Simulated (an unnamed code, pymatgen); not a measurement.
**CdCu₂S₂: calculated diffraction lines**

Space group P-3m1 (no. 164), a = 3.7996 Å, c = 6.4678 Å.

```
site  atom    x    y       z
  1a    Cd    0    0       0
  2d    Cu  1/3  2/3  0.3949
  2d     S  1/3  2/3  0.7515
```

The structure is made up (other elements in a known structure type) and was relaxed with DFT (PBEsol) in that symmetry; it need not be stable.

Predict the lines for X-rays of λ = 0.3542 Å, 2° to 16° (lines of intensity 1 or more), with no thermal factor.

| 2θ (°) | d (Å) | I | hkl |
| --- | --- | --- | --- |
| 6.279 | 3.2339 | 4.8 | 002 |
| 6.924 | 2.9328 | 100.0 | 101 |
| 8.807 | 2.3065 | 56.8 | 102 |
| 9.424 | 2.1559 | 7.3 | 003 |
| 10.698 | 1.8998 | 53.8 | 110 |
| 11.272 | 1.8033 | 32.0 | 013 |
| 12.413 | 1.6381 | 5.2 | 112 |
| 12.754 | 1.5945 | 18.5 | 201 |
| 13.873 | 1.4664 | 14.8 | 022 |
| 14.019 | 1.4512 | 11.3 | 104 |
| 14.275 | 1.4254 | 12.7 | 113 |
| 15.564 | 1.3079 | 11.7 | 203 |
| 15.738 | 1.2936 | 3.5 | 005 |

The strongest lines are 101 at 6.92°, 102 at 8.81° and 110 at 10.70°. Calculated with pymatgen: kinematic powder X-ray diffraction, neutral independent atoms without anomalous dispersion, Lorentz-polarisation factor of an unpolarised beam without monochromator. In this Laue class inequivalent planes fall at the same angle; a line is named by one strong member, which may differ between radiations.

Run times and hardware (CdCu2S2), all on 4 threads of Arm Neoverse V2, shared host:

| program | run | level | atoms | k-mesh | cutoff | wall time |
| --- | --- | --- | --- | --- | --- | --- |
| pymatgen | X-ray powder pattern | – | – | – | – | 1.2 s |
| unnamed code | cell relaxation | PBEsol, spin-polarised | 5 | 8×8×4 | 420 eV | 24 s |

[Logs are printed without paths, hosts, clocks, repeated set-up lines and the standing remarks that a program may print on its own settings, such as how far it seeks lower states.]

[A formula made up here can match a known compound.]
